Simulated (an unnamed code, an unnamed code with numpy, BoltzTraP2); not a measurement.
## KLuS2 (invented, CuAu-ordered zincblende type): |S| of electrons against n = N_ionised, fitted and tested on a withheld row

System: KLuS2 (invented, CuAu-ordered zincblende type), 1 K, 1 Lu and 2 S in the cell, space group P-4m2. Cell as run: a = 4.169, b = 4.169, c = 7.347 Å, angles 90.0, 90.0, 90.0°, 4 atoms. From the study “What limits the mobility in KLuS2 (invented, CuAu-ordered zincblende type)”.

Method: DFT PBEsol, scalar-relativistic, plane waves, PAW (unnamed code). Settings shared by all rows: cutoff 420 eV. The relaxation-time mobilities include in-scattering, computed again from the inputs after a first pass without it. The continuum model cannot tell whether a carrier traps itself on a few atoms, as holes do in many halides and oxides. Two models stand side by side: the polaron model dresses the carrier and counts polar modes alone, while the relaxation-time model keeps the bare mass and adds acoustic and impurity scattering, so their mobilities need not agree. Hellwarth's formula also reads low where kT is well under the phonon energy, by about 3kT/2ħω. These are closed-form models on parabolic, isotropic bands, good for trends.

Parabolic valleys; elastic rates added, polar scattering with in-scattering (Rode's ladder).

Results; the value marked ? is withheld:

```csv
n = N_ionised (cm⁻³),|S| of electrons (μV/K)
1.000e15,?
1.000e16,755
1.000e17,564
1.000e18,384
1.000e19,207
1.000e20,73
```

**Question.** Choose a law, fit it, and give the withheld |S| of electrons (n = N_ionised = 1.000e15 cm⁻³).

**Law.** For a non-degenerate semiconductor the Seebeck coefficient moves by (k/e) ln 10 = 198 μV/K for each decade of carriers, a straight line in log10 n. Only rows with |S| over 200 μV/K (a picked bound, near the onset of degeneracy) and past any maximum of |S| are used. In symbols, S = c0 + c1 log10 n, with |S| of electrons in μV/K.

**Fit.** Least squares on 4 rows: the means are 17.5 for log10 n and 477.5 for the value; the sums about the means are Sxx = 5 and Sxy = -912. So c1 = Sxy/Sxx = -182.4 and c0 = 477.5 − c1 × 17.5 = 3669.5.

```csv
n = N_ionised (cm⁻³),log10 n,computed,fit,computed − fit
1.000e16,16,755,751.1,3.9
1.000e17,17,564,568.7,-4.7
1.000e18,18,384,386.3,-2.3
1.000e19,19,207,203.9,3.1
```

The slope is -182 μV/K a decade, 92 % of the non-degenerate 198.

**Prediction.** At n = N_ionised = 1.000e15 cm⁻³, log10 n = 15, so the law predicts 933.5 μV/K. The computed value is 951 μV/K, 17.5 above the prediction (1.9 % of it). The row lies beyond the fitted rows, so this is an extrapolation. The miss is 4.8 times the rms residual of the fit, 3.6.

So the prediction fails: the law follows the fitted rows but not this one.

Wall times in the study that this comes from, which may hold more runs than are used here (PBEsol, KLuS2, 4 atoms), all on 2 threads of Intel Xeon Platinum 8488C (Sapphire Rapids), shared host:

| program | run | k-mesh | cutoff | dense mesh | runs | wall time |
| --- | --- | --- | --- | --- | --- | --- |
| unnamed code | SCF | 4×4×4 | 420 eV | – | 1 | 3.3 s |
| unnamed code | cell relaxation | 4×4×4 | 420 eV | – | 1 | 39 s |
| unnamed code | cell relaxation | 6×6×4 | 420 eV | – | 2 | 11 to 21 s each |
| unnamed code | SCF | 6×6×4 | 420 eV | – | 1 | 14 s |
| unnamed code | SCF, dense-mesh levels and bands, from a saved state | 6×6×4 | 420 eV | 14×14×8 | 1 | 29 s |
| unnamed code | SCF and states at listed k-points, from a saved state | 6×6×4 | 420 eV | – | 1 | 30 s |
| BoltzTraP2 | BoltzTraP2 interpolation and integration | – | – | 14×14×8 | 1 | 5.3 s |
| unnamed code | relaxation of atoms and states at listed k-points | 4×4×4 | 420 eV | – | 6 | 12 to 26 s each |
| unnamed code | DFPT phonons | 6×6×4 | 420 eV | – | 1 | 2.4 min |

[Launcher and loader lines and one remark on files are left out of these logs.]

[Logs are printed without paths, hosts, clocks, repeated set-up lines and the standing remarks that a program may print on its own settings, such as how far it seeks lower states.]

[Hosts, paths, dates, database ids (printed as entryN), source tags and the programs' standing remarks are cut or masked in the printed files.]
